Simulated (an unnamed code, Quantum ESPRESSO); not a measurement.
# Thickness dependence of 1T-PtSe2, part 4 of 7

What does each added layer of 1T-PtSe2 bring in screening, and what does it do to the gap?

Quantum ESPRESSO 7.5; plane-wave DFT, RPBE, GBRV ultrasoft pseudopotentials made under PBE; geometry by the unnamed code with PAW datasets.

So far. Step 6 (Potential by pp.x, 1 layer): The slope in the vacuum is 0.100 eV/Å for an applied 0.10 V/Å, as it should be. Step 7 (Band structure, 1 layer: no field): Along this path the valence top lies between K and Γ and the conduction bottom between Γ and M.

**9. Relaxation with the unnamed code, 2 layers**

Level of this step: plane-wave DFT, PBE-D3(BJ), unnamed-code PAW (unnamed code).

System of this step: 1T-PtSe2, 2 layers, AA stacking. The cell holds 6 atoms: 4 Se and 2 Pt. Its edges and angles: a = 3.750 Å, b = 3.750 Å, c = 24.835 Å, α = 90.0°, β = 90.0°, γ = 120.0°. It derives from PtSe2. Vacuum lies along c.

The input, input.yaml:

```yaml
crystal:
  lattice:
    - [3.75, 0.0, 0.0]
    - [-1.875, 3.2475952642, 0.0]
    - [0.0, 0.0, 24.835435591]
  atoms:
    - { symbol: Se, position: [0.6666666667, 0.3333333333, 0.3422529059] }
    - { symbol: Pt, position: [0.0, 0.0, 0.3879077885] }
    - { symbol: Se, position: [0.3333333333, 0.6666666667, 0.4335626712] }
    - { symbol: Se, position: [0.6666666667, 0.3333333333, 0.5664373288] }
    - { symbol: Pt, position: [0.0, 0.0, 0.6120922115] }
    - { symbol: Se, position: [0.3333333333, 0.6666666667, 0.6577470941] }
kpoints:
  mp_grid: { grid: [12, 12, 1] }
hamiltonian:
  xc: pbe
  dispersion: d3bj
scf:
  occupations: { method: fermi_dirac, width: 0.05 }
  convergence: { dr2_threshold: 1.0e-08 }
efield:
  axis: 3
  dipole_correction: true
  ramp_position: 0.97
  ramp_width: 0.04
relax:
  f_tol: 0.01
  cell: { fix: [c, alpha, beta] }
output:
  write_potential: true
  write_density: true
  volumetric_format: npy
```

Run with:

```
> dft run input.yaml --threads 8 --pin off --max-ram 16384MiB --backend cpu --events-out ev --progress --plain --runs-dir out
```

Numbers of over 12 decimals in the logs are rounded to 6 here.

Output:

```text
[...]
Crystal: 6 atoms, lattice volume = 302.458 Å³
Basis set: ecut = 420 eV, 5963 PW (Γ), exchange–correlation on 54×54×360 points (8 copies of the dense FFT grid, shifted against one another)
Bands: 60, of which v1, the nominal top of the filled ones, is band 50 counted from 1 (49 counted from 0)
Symmetry: 6 space group operations
k-points: 19 of 144 (time reversal used)
[...]
SCF iter   1: F=—  HF=-46926.146763 eV  |F-HF|=—  |Δ(HF+E_count)|=         —  Δρ=2.24e-3  dr2=3.06e-2  ethr=1.77e-3  p=-0.000 e·Å  D=-2.86e-5 V/Å  ΔV_dip=0.00 eV  dr2_dipole=1.06e-7  V_vac-E_F(+/−)=4.79/4.78 eV  ⟨swp⟩=8.2  Hψ=4644  notcnv=0  defer=9
[...]
SCF iter  10: F=-46926.138522 eV  HF=-46926.138522 eV  |F-HF|=2.86e-9  |Δ(HF+E_count)|=   6.13e-8  Δρ=6.83e-7  dr2=1.22e-9  ethr=1.00e-11  p=0.000 e·Å  D=4.32e-7 V/Å  ΔV_dip=-0.00 eV  dr2_dipole=4.54e-11  V_vac-E_F(+/−)=4.80/4.80 eV  ⟨swp⟩=8.1  Hψ=7483  notcnv=0
SCF 1 converged in 10 iterations: F = -46926.138522 eV  dr2 = 1.22e-9
[...]
relax step   1: F+E_penalty+E_count = -46926.13852153 eV  Δ(F+E_penalty+E_count) = +0.000e0 eV  max|allowed force component| = 2.187e0 eV/Å  Δτ_max = 0.0000 Å  P = +4.420 GPa  Ω = 302.458 Å³  fix = [c, alpha, beta]  reactions: c +4.591 GPa  (10 SCF iters, accepted)
Crystal: 6 atoms, lattice volume = 304.496 Å³
Basis set: ecut = 420 eV, 5987 PW (Γ), exchange–correlation on 54×54×360 points (8 copies of the dense FFT grid, shifted against one another)
[...]
SCF iter  11: F=-46926.833629 eV  HF=-46926.833629 eV  |F-HF|=5.09e-9  |Δ(HF+E_count)|=   8.54e-8  Δρ=8.34e-7  dr2=3.89e-9  ethr=1.00e-11  p=-0.000 e·Å  D=-3.79e-6 V/Å  ΔV_dip=0.00 eV  dr2_dipole=3.81e-10  V_vac-E_F(+/−)=4.86/4.86 eV  ⟨swp⟩=7.2  Hψ=7334  notcnv=0
SCF 2 converged in 11 iterations: F = -46926.833629 eV  dr2 = 3.89e-9
relax step   2: F+E_penalty+E_count = -46926.83362884 eV  Δ(F+E_penalty+E_count) = -6.951e-1 eV  max|allowed force component| = 2.374e-1 eV/Å  Δτ_max = 0.1946 Å  P = -1.362 GPa  Ω = 304.496 Å³  energy of the carried Pulay correction = -1.763e-4 eV  fix = [c, alpha, beta]  reactions: c -1.071 GPa  (11 SCF iters, accepted)
Crystal: 6 atoms, lattice volume = 297.190 Å³
Basis set: ecut = 420 eV, 5831 PW (Γ), exchange–correlation on 54×54×360 points (8 copies of the dense FFT grid, shifted against one another)
[...]
SCF iter   9: F=-46926.916554 eV  HF=-46926.916554 eV  |F-HF|=6.05e-9  |Δ(HF+E_count)|=   8.07e-8  Δρ=1.47e-6  dr2=3.84e-9  ethr=1.00e-11  p=-0.000 e·Å  D=-1.72e-6 V/Å  ΔV_dip=0.00 eV  dr2_dipole=3.25e-10  V_vac-E_F(+/−)=4.73/4.73 eV  ⟨swp⟩=9.9  Hψ=7524  notcnv=0
SCF 3 converged in 9 iterations: F = -46926.916554 eV  dr2 = 3.84e-9
relax step   3: F+E_penalty+E_count = -46926.91655362 eV  Δ(F+E_penalty+E_count) = -8.292e-2 eV  max|allowed force component| = 1.566e-1 eV/Å  Δτ_max = 0.1924 Å  P = -0.180 GPa  Ω = 297.190 Å³  energy of the carried Pulay correction = +4.611e-4 eV  fix = [c, alpha, beta]  reactions: c -0.472 GPa  (9 SCF iters, accepted)
[...]
relax step   4: F+E_penalty+E_count = -46926.91875194 eV  Δ(F+E_penalty+E_count) = -2.198e-3 eV  max|allowed force component| = 1.633e-1 eV/Å  Δτ_max = 0.1823 Å  P = +0.310 GPa  Ω = 298.471 Å³  energy of the carried Pulay correction = +3.482e-4 eV  fix = [c, alpha, beta]  reactions: c +0.213 GPa  (10 SCF iters, accepted)
[...]
relax step   5: F+E_penalty+E_count = -46926.92929349 eV  Δ(F+E_penalty+E_count) = -1.054e-2 eV  max|allowed force component| = 3.588e-2 eV/Å  Δτ_max = 0.0952 Å  P = +0.020 GPa  Ω = 299.777 Å³  energy of the carried Pulay correction = +2.336e-4 eV  fix = [c, alpha, beta]  reactions: c -0.005 GPa  (10 SCF iters, accepted)
[...]
relax step   6: F+E_penalty+E_count = -46926.93022270 eV  Δ(F+E_penalty+E_count) = -9.292e-4 eV  max|allowed force component| = 4.616e-3 eV/Å  Δτ_max = 0.0223 Å  P = -0.011 GPa  Ω = 299.949 Å³  energy of the carried Pulay correction = +2.186e-4 eV  fix = [c, alpha, beta]  reactions: c -0.025 GPa  (9 SCF iters, accepted)
Basis set: ecut = 420 eV, 5867 PW (Γ), exchange–correlation on 50×50×360 points (8 copies of the dense FFT grid, shifted against one another)
[...]
SCF iter   4: F=-46926.930014 eV  HF=-46926.930014 eV  |F-HF|=7.33e-9  |Δ(HF+E_count)|=   1.01e-8  Δρ=8.35e-7  dr2=6.90e-9  ethr=1.00e-11  p=-0.000 e·Å  D=-5.53e-6 V/Å  ΔV_dip=0.00 eV  dr2_dipole=6.28e-10  V_vac-E_F(+/−)=4.69/4.69 eV  ⟨swp⟩=11.1  Hψ=7243  notcnv=0
SCF 7 converged in 4 iterations: F = -46926.930014 eV  dr2 = 6.90e-9
relax step   7: F+E_penalty+E_count = -46926.93001408 eV  Δ(F+E_penalty+E_count) = +2.086e-4 eV  max|allowed force component| = 4.596e-3 eV/Å  Δτ_max = 0.0000 Å  P = -0.012 GPa  Ω = 299.949 Å³  fix = [c, alpha, beta]  reactions: c -0.026 GPa  stress off target by 4.42e-3 GPa on what of the cell is left free  SCF on the basis re-selected at this cell (its energy is not comparable with the rows above)  (4 SCF iters)
[...]
SCF converged after 4 iterations
Free energy (F): -46926.930014 eV
[...]
Internal energy: -46926.926739 eV  (E = F + TS)
E sigma→0 (E₀):  -46926.928377 eV
Entropy (-TS):   -0.003275 eV (-0.546 meV/atom)
Fermi energy:    2.580684 eV
Dipole field:    D = 0.000022 V/Å  (p = 0.000036 e·Å, saw-weighted, corrected)
Work function:   Φ+ = 4.6922 eV   Φ− = 4.6928 eV
[...]
--- Forces (eV/Å), atoms counted from 1 ---
  atom   1  Se     0.00000000    -0.00000000     0.00459169
  atom   2  Pt    -0.00000000     0.00000000     0.00140485
  atom   3  Se    -0.00000000     0.00000000    -0.00172769
  atom   4  Se     0.00000000    -0.00000000     0.00172417
  atom   5  Pt     0.00000000    -0.00000000    -0.00139627
  atom   6  Se    -0.00000000     0.00000000    -0.00459587
  max |Σ_I F_I| component: 8.72e-7 eV/Å
--- Stress (GPa, compression-positive) ---
       -0.004417       0.000000      -0.000000
        0.000000      -0.004417       0.000000
       -0.000000       0.000000      -0.026474
  P = ⅓ Tr σ = -0.0118 GPa (-0.118 kbar)
--- Band table (eV; the first three rows and the last of 19) ---
  k-point 0: bands = [... 46 lower, 1.2462, 1.5604, 1.5604, 2.2005, 4.1522, 4.1522, 4.6767, 4.6767, ... 6 higher]
  k-point 1: bands = [... 46 lower, 1.2479, 1.4591, 1.5707, 2.4527, 3.7434, 4.0233, 4.1936, 4.5956, ... 6 higher]
  k-point 2: bands = [... 46 lower, 1.1670, 1.3845, 1.5216, 2.1132, 3.2957, 3.6375, 3.7976, 4.4385, ... 6 higher]
  k-point 18: bands = [... 46 lower, 0.2829, 0.2829, 0.7244, 0.7244, 2.9087, 2.9087, 4.0561, 4.0561, ... 6 higher]
--- Relaxed structure (6 steps of the walk, 6 accepted, 1 SCFs on fresh bases) ---
[...]
cell:  # Å, volume = 299.9489 Å³
    - [3.734414, 0.0, 0]
    - [-1.867207, 3.234097, 0]
    - [0, 0, 24.835435591]
  atoms:
    - { symbol: Se, position: [0.666667, 0.333333, 0.347169] }
    - { symbol: Pt, position: [1.0605347432585704e-17, 0, 0.400399] }
    - { symbol: Se, position: [0.333333, 0.666667, 0.452311] }
    - { symbol: Se, position: [0.666667, 0.333333, 0.547689] }
    - { symbol: Pt, position: [-1.0605346764484297e-17, 0, 0.599601] }
    - { symbol: Se, position: [0.333333, 0.666667, 0.652831] }
```

It took 34 s on 8 threads of Arm Neoverse V1, shared host; peak memory 1.1 GiB; 4.4 min of CPU time.

Step by step:

```
step  energy less that of the first step (eV)  largest force component (eV/Å)  pressure (GPa)  volume (Å³)
   1                                   0.0000                          2.1870            4.42       302.46
   2                                  -0.6951                          0.2374           -1.36       304.50
   3                                  -0.7780                          0.1566           -0.18       297.19
   4                                  -0.7802                          0.1633            0.31       298.47
   5                                  -0.7908                          0.0359            0.02       299.78
   6                                  -0.7917                          0.0046           -0.01       299.95
  7*                                  -0.7915                          0.0046           -0.01       299.95
```

Relaxation steps marked * repeat the geometry before them on a plane-wave basis chosen anew for their cell, so energy and pressure can jump there.

Forces are held to the 6 operations that the run works with; a distortion that breaks them can't arise in this run.

```
cell as run  before  after  change
      a (Å)   3.750  3.734  -0.4 %
      b (Å)   3.750  3.734  -0.4 %
```

The atoms that moved most (Å, along periodic axes as changes of fractional coordinates times the final cell, across vacuum about the mean position):

| atom | dx | dy | dz | length |
| --- | --- | --- | --- | --- |
| Se3 | 0.000 | 0.000 | 0.466 | 0.466 |
| Se4 | 0.000 | 0.000 | -0.466 | 0.466 |
| Pt2 | 0.000 | 0.000 | 0.310 | 0.310 |
| Pt5 | 0.000 | 0.000 | -0.310 | 0.310 |
| Se6 | 0.000 | 0.000 | -0.122 | 0.122 |
| Se1 | 0.000 | 0.000 | 0.122 | 0.122 |

Final coordinates:

```xyz
6
Lattice="3.7344 0.0000 0.0000 -1.8672 3.2341 0.0000 0.0000 0.0000 24.8354" Properties=species:S:1:pos:R:3
Se    1.8672    1.0780    8.6221
Pt    0.0000    0.0000    9.9441
Se    0.0000    2.1561   11.2333
Se    1.8672    1.0780   13.6021
Pt    0.0000    0.0000   14.8914
Se    0.0000    2.1561   16.2133
```

Read from the output:

```
free energy                                                      : -46926.9300 eV
energy at zero smearing                                          : -46926.9284 eV
smearing term TS                                                 : 0.003275 eV
Fermi energy                                                     : 2.581 eV
gap by band count                                                : 0.2581 eV
dipole along the normal                                          : 3.65e-5 e·Å
vacuum level at the upper face over a Fermi level inside the gap : 4.692 eV
vacuum level at the lower face over a Fermi level inside the gap : 4.693 eV
```

**10. Self-consistent run, 2 layers: no field**

Level of this step: plane-wave DFT, RPBE, GBRV ultrasoft pseudopotentials made under PBE (Quantum ESPRESSO 7.5). input_dft overrides the functional of the files.

The input, n2.f0.in:

```
&control
  prefix = 'n2.f0'
  outdir = './out'
  pseudo_dir = './pseudo'
  calculation = 'scf'
  tprnfor = .true.
  tefield = .true.
  dipfield = .true.
/
&system
  ibrav = 0
  nat = 6
  ntyp = 2
  ecutwfc = 40
  ecutrho = 200
  input_dft = 'rpbe'
  occupations = 'smearing'
  smearing = 'fd'
  degauss = 0.004
  edir = 3
  emaxpos = 0.97
  eopreg = 0.04
  eamp = 0.0
  nbnd = 32
/
&electrons
  conv_thr = 1e-09
  mixing_beta = 0.4
  electron_maxstep = 120
  mixing_mode = 'plain'
/
ATOMIC_SPECIES
  Se  78.9710  se_pbe_v1.uspp.F.UPF
  Pt  195.0840  pt_pbe_v1.4.uspp.F.UPF
CELL_PARAMETERS angstrom
  3.73441396267905 0.00000000000000 -0.00000000000000
  -1.86720698133953 3.23409735992737 0.00000000000000
  -0.00000000000000 0.00000000000000 24.83543559100000
ATOMIC_POSITIONS crystal
  Se  0.666666666667 0.333333333333 0.347168719974
  Pt  0.000000000000 -0.000000000000 0.400399006525
  Se  0.333333333333 0.666666666667 0.452311196605
  Se  0.666666666667 0.333333333333 0.547688811860
  Pt  -0.000000000000 0.000000000000 0.599600994262
  Se  0.333333333333 0.666666666667 0.652831270774
K_POINTS automatic
  12 12 1 0 0 0
```

Run with:

```
> OMP_NUM_THREADS=1 mpirun -n 8 pw.x -nk 8 -in n2.f0.in > n2.f0.out
```

Output:

```text
[banner, memory and clock lines left out]
Program PWSCF v.7.5 starts
[...]
number of electrons       =        56.00
     number of Kohn-Sham states=           32
     kinetic-energy cutoff     =      40.0000  Ry
     charge density cutoff     =     200.0000  Ry
[...]
number of k points=    74  Fermi-Dirac smearing, width (Ry)=  0.0040
[...]
Dense  grid:    96511 G-vectors     FFT dimensions: (  32,  32, 216)
[...]
negative rho (up, down):  3.687E-01 0.000E+00
[...]
Starting wfcs are   40 randomized atomic wfcs
[...]
negative rho (up, down):  3.460E-01 0.000E+00
[...]
estimated scf accuracy    <       3.78106652 Ry
[...]
negative rho (up, down):  3.491E-01 0.000E+00
[...]
estimated scf accuracy    <       2.68105414 Ry
[...]
negative rho (up, down):  3.483E-01 0.000E+00
[...]
estimated scf accuracy    <       0.35575012 Ry
[...]
negative rho (up, down):  3.442E-01 0.000E+00
[...]
estimated scf accuracy    <       0.07323608 Ry
[...]
negative rho (up, down):  3.422E-01 0.000E+00
[...]
estimated scf accuracy    <       0.00861683 Ry
[...]
negative rho (up, down):  3.423E-01 0.000E+00
[...]
estimated scf accuracy    <       0.00159504 Ry
[...]
negative rho (up, down):  3.424E-01 0.000E+00
[...]
estimated scf accuracy    <       0.00795443 Ry
[...]
negative rho (up, down):  3.423E-01 0.000E+00
[...]
estimated scf accuracy    <       0.00004113 Ry
[...]
negative rho (up, down):  3.423E-01 0.000E+00
[...]
estimated scf accuracy    <       0.00003713 Ry
[...]
negative rho (up, down):  3.424E-01 0.000E+00
[...]
estimated scf accuracy    <       0.00001056 Ry
[...]
negative rho (up, down):  3.424E-01 0.000E+00
[...]
estimated scf accuracy    <       0.00000029 Ry
[...]
negative rho (up, down):  3.424E-01 0.000E+00
[...]
estimated scf accuracy    <       0.00000006 Ry
[...]
negative rho (up, down):  3.424E-01 0.000E+00
[...]
estimated scf accuracy    <          9.5E-09 Ry
[...]
negative rho (up, down):  3.424E-01 0.000E+00
[...]
estimated scf accuracy    <          1.9E-09 Ry
[...]
negative rho (up, down):  3.424E-01 0.000E+00
[...]
Total length         45.0549 bohr
[...]
estimated scf accuracy    <          1.2E-09 Ry
[...]
negative rho (up, down):  3.424E-01 0.000E+00
[...]
Computed dipole along edir(3) :
        Dipole               -0.0000 Ry au,         -0.0000 Debye
        Dipole field         -0.0000 Ry au,
        Potential amp.        0.0000 Ry
        Total length         45.0549 bohr
[...]
the Fermi energy is     1.8310 ev
!    total energy              =    -596.34085785 Ry
     estimated scf accuracy    <          1.0E-10 Ry
     smearing contrib. (-TS)   =      -0.00027591 Ry
     internal energy E=F+TS    =    -596.34058194 Ry
[...]
one-electron contribution =   -2982.25997580 Ry
     hartree contribution      =    1502.73632495 Ry
     xc contribution           =    -232.97163328 Ry
     ewald contribution        =    1116.15470218 Ry
     electric field correction =       0.00000000 Ry
     convergence has been achieved in  16 iterations
     negative rho (up, down):  3.424E-01 0.000E+00
[...]
Total force =     0.017113     Total SCF correction =     0.000031
[...]
```

Read from the output:

| Property | Result |
| --- | --- |
| free energy | -8113.6307 eV |
| energy at zero smearing | -8113.6288 eV |
| Fermi energy | 1.831 eV |
| dipole along the normal | 0 e·Å |
| valence top, on the run's zero | 1.693 eV |
| conduction bottom, on the run's zero | 1.977 eV |
| gap by band count | 0.2843 eV |

**11. Electrostatic potential, 2 layers**

The input, n2.f0.pot.in:

```
&inputpp
  prefix = 'n2.f0'
  outdir = './out'
  filplot = 'n2.f0.pot.dat'
  plot_num = 11
/
```

Run with:

```
> OMP_NUM_THREADS=1 mpirun -n 8 pp.x -in n2.f0.pot.in > n2.f0.pot.out
```

Read from the output:

| Property | Result |
| --- | --- |
| slope of the potential above | 6.39e-5 eV/Å |
| upper vacuum line continued to the top atoms, over the valence top | 4.732 eV |
| slope of the potential below | -5.28e-5 eV/Å |
| lower vacuum line continued to the bottom atoms, over the valence top | 4.732 eV |
| vacuum level at the upper face over the valence top of the mesh | 4.733 eV |
| vacuum level at the lower face over the valence top of the mesh | 4.733 eV |

**12. Ground state, 2 layers: field 0.1 V/Å**

n2.f1.in is the input of step 10 with these lines changed:

```diff
@@ -1,3 +1,3 @@
 &control
-  prefix = 'n2.f0'
+  prefix = 'n2.f1'
   outdir = './out'
@@ -22,3 +22,3 @@
   eopreg = 0.04
-  eamp = 0.0
+  eamp = 0.00194469
   nbnd = 32
@@ -30,2 +30,3 @@
   mixing_mode = 'plain'
+  startingpot = 'file'
 /
```

Run with:

```
> cp -r out/n2.f0.save out/n2.f1.save
> OMP_NUM_THREADS=1 mpirun -n 8 pw.x -nk 8 -in n2.f1.in > n2.f1.out
```

Output:

```text
[banner, memory and clock lines left out]
Program PWSCF v.7.5 starts
[...]
number of electrons       =        56.00
     number of Kohn-Sham states=           32
     kinetic-energy cutoff     =      40.0000  Ry
     charge density cutoff     =     200.0000  Ry
[...]
number of k points=    74  Fermi-Dirac smearing, width (Ry)=  0.0040
[...]
Dense  grid:    96511 G-vectors     FFT dimensions: (  32,  32, 216)
[...]
The initial density is read from file :
[...]
negative rho (up, down):  3.424E-01 0.000E+00
[...]
Starting wfcs are   40 randomized atomic wfcs
[...]
negative rho (up, down):  3.425E-01 0.000E+00
[...]
estimated scf accuracy    <       0.08578149 Ry
[...]
negative rho (up, down):  3.426E-01 0.000E+00
[...]
estimated scf accuracy    <      29.47370910 Ry
[...]
negative rho (up, down):  3.425E-01 0.000E+00
[...]
estimated scf accuracy    <       0.02539950 Ry
[...]
negative rho (up, down):  3.425E-01 0.000E+00
[...]
estimated scf accuracy    <       0.01393757 Ry
[...]
negative rho (up, down):  3.425E-01 0.000E+00
[...]
estimated scf accuracy    <       0.01155902 Ry
[...]
negative rho (up, down):  3.425E-01 0.000E+00
[...]
estimated scf accuracy    <       0.00814047 Ry
[...]
negative rho (up, down):  3.425E-01 0.000E+00
[...]
estimated scf accuracy    <       0.00355885 Ry
[...]
negative rho (up, down):  3.424E-01 0.000E+00
[...]
estimated scf accuracy    <       0.00215723 Ry
[...]
negative rho (up, down):  3.424E-01 0.000E+00
[...]
estimated scf accuracy    <       0.00053504 Ry
[...]
negative rho (up, down):  3.424E-01 0.000E+00
[...]
estimated scf accuracy    <       0.00010642 Ry
[...]
negative rho (up, down):  3.424E-01 0.000E+00
[...]
estimated scf accuracy    <       0.00000096 Ry
[...]
negative rho (up, down):  3.424E-01 0.000E+00
[...]
estimated scf accuracy    <       0.00000013 Ry
[...]
negative rho (up, down):  3.424E-01 0.000E+00
[...]
estimated scf accuracy    <       0.00000009 Ry
[...]
negative rho (up, down):  3.424E-01 0.000E+00
[...]
estimated scf accuracy    <       0.00000002 Ry
[...]
negative rho (up, down):  3.424E-01 0.000E+00
[...]
estimated scf accuracy    <          2.6E-09 Ry
[...]
negative rho (up, down):  3.424E-01 0.000E+00
[...]
Computed dipole along edir(3) :
        Dipole                0.1223 Ry au,          0.3107 Debye
        Dipole field          0.0008 Ry au,
        E field amplitude [Ha a.u.]:  1.9447E-03
        Potential amp.        0.1068 Ry
        Total length         45.0549 bohr
[...]
the Fermi energy is     1.8457 ev
!    total energy              =    -596.34109539 Ry
     estimated scf accuracy    <          8.7E-10 Ry
     smearing contrib. (-TS)   =      -0.00027616 Ry
     internal energy E=F+TS    =    -596.34081922 Ry
[...]
one-electron contribution =   -2982.25723242 Ry
     hartree contribution      =    1502.73368040 Ry
     xc contribution           =    -232.97158668 Ry
     ewald contribution        =    1116.15470218 Ry
     electric field correction =      -0.00038271 Ry
     convergence has been achieved in  16 iterations
     negative rho (up, down):  3.424E-01 0.000E+00
[...]
Total force =     0.017132     Total SCF correction =     0.000182
[...]
```

Numbers from this step:

* free energy: -8113.6339 eV
* energy at zero smearing: -8113.6321 eV
* Fermi energy: 1.846 eV
* dipole along the normal: 0.06469 e·Å
* valence top, on the run's zero: 1.708 eV
* conduction bottom, on the run's zero: 1.992 eV

**13. Potential by pp.x, 2 layers**

The input, n2.f1.pot.in:

```
&inputpp
  prefix = 'n2.f1'
  outdir = './out'
  filplot = 'n2.f1.pot.dat'
  plot_num = 11
/
```

Run with:

```
> OMP_NUM_THREADS=1 mpirun -n 8 pp.x -in n2.f1.pot.in > n2.f1.pot.out
```

Read from the output:

```
slope of the potential above                                          : 0.1001 eV/Å
upper vacuum line continued to the top atoms, over the valence top    : 4.628 eV
slope of the potential below                                          : 0.09994 eV/Å
lower vacuum line continued to the bottom atoms, over the valence top : 4.838 eV
```

The slope in the vacuum is 0.100 eV/Å for an applied 0.10 V/Å, as it should be.

[end of part 4 of 7]

[Logs are printed without paths, hosts, clocks, repeated set-up lines and the standing remarks that a program may print on its own settings, such as how far it seeks lower states.]

[Hosts, paths, dates, database ids (printed as entryN), source tags and the programs' standing remarks are cut or masked in the printed files.]

[Maps of the electrostatic potential energy from the unnamed code leave out the sawtooth potential of an applied field or a dipole correction, so their vacuum need not be flat; planar profiles and work functions include it.]
